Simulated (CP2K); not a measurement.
Two runs for the C K edge of 3-hydroxypyridine. Run A: CP2K XAS_TDP, all-electron GAPW, PBEh(45%), aug-cc-pVDZ, TDA, no relativity. Run B differs in one setting.

First lines with a strength over 0.0015. A:

```tsv
atom	energy (eV)	states	strength, one atom
C2 (bonded to 2 C and O)	283.18	1	0.0608
	286.04	1	0.0081
	286.82	1	0.0092
	287.20	1	0.0067
	287.62	1	0.0022
C3 (bonded to 2 C and H)	281.27	1	0.0504
	284.69	1	0.0109
	285.21	1	0.0018
	285.80	1	0.0032
	286.20	1	0.0016
C4 (bonded to 2 C and H)	281.40	1	0.0510
	283.28	1	0.0018
	284.44	1	0.0120
	286.07	1	0.0038
	286.12	1	0.0047
C5 (bonded to C, N and H)	281.90	1	0.0536
	283.48	1	0.0019
	285.09	1	0.0104
	286.12	1	0.0020
	286.69	1	0.0019
C7 (bonded to C, N and H)	281.88	1	0.0489
	284.04	1	0.0024
	284.92	1	0.0119
	285.99	1	0.0037
	286.16	1	0.0040
```

B:

```tsv
atom	energy (eV)	states	strength, one atom
C2 (bonded to 2 C and O)	288.86	1	0.0596
	291.73	1	0.0079
	292.51	1	0.0091
	292.88	1	0.0066
	293.30	1	0.0021
C3 (bonded to 2 C and H)	287.05	1	0.0493
	290.47	1	0.0107
	290.98	1	0.0017
	291.57	1	0.0031
	291.97	1	0.0016
C4 (bonded to 2 C and H)	287.19	1	0.0500
	289.07	1	0.0018
	290.24	1	0.0118
	291.87	1	0.0038
	291.91	1	0.0047
C5 (bonded to C, N and H)	287.63	1	0.0525
	289.21	1	0.0018
	290.81	1	0.0102
	291.85	1	0.0020
	292.42	1	0.0019
C7 (bonded to C, N and H)	287.53	1	0.0480
	289.68	1	0.0024
	290.56	1	0.0117
	291.63	1	0.0037
	291.80	1	0.0039
```

Q: Which was it: GW2X switched on, the functional, the basis, scalar relativity switched on?

GW2X switched on. GW2X shifts an atom's lines together and keeps their spacings. Against PBEh(45%) in aug-cc-pVDZ, the leading lines move by +5.68 eV (C2, to 288.86), +5.78 eV (C3, to 287.05), +5.79 eV (C4, to 287.19), +5.73 eV (C5, to 287.63) and +5.65 eV (C7, to 287.53).

What the underlying runs cost (CP2K, core-level spectrum, PBEh(45%), all-electron, C5H5NO, 12 atoms, basis aug-cc-pVDZ): 2 runs, 54 s to 2 min each, on 2 threads of Arm Neoverse V1, shared host.

[Banner, clock and machine lines of the logs are left out without a mark of their own.]

[Logs are printed without paths, hosts, clocks, repeated set-up lines and the standing remarks that a program may print on its own settings, such as how far it seeks lower states.]

[Hosts, paths, dates, database ids (printed as entryN), source tags and the programs' standing remarks are cut or masked in the printed files.]
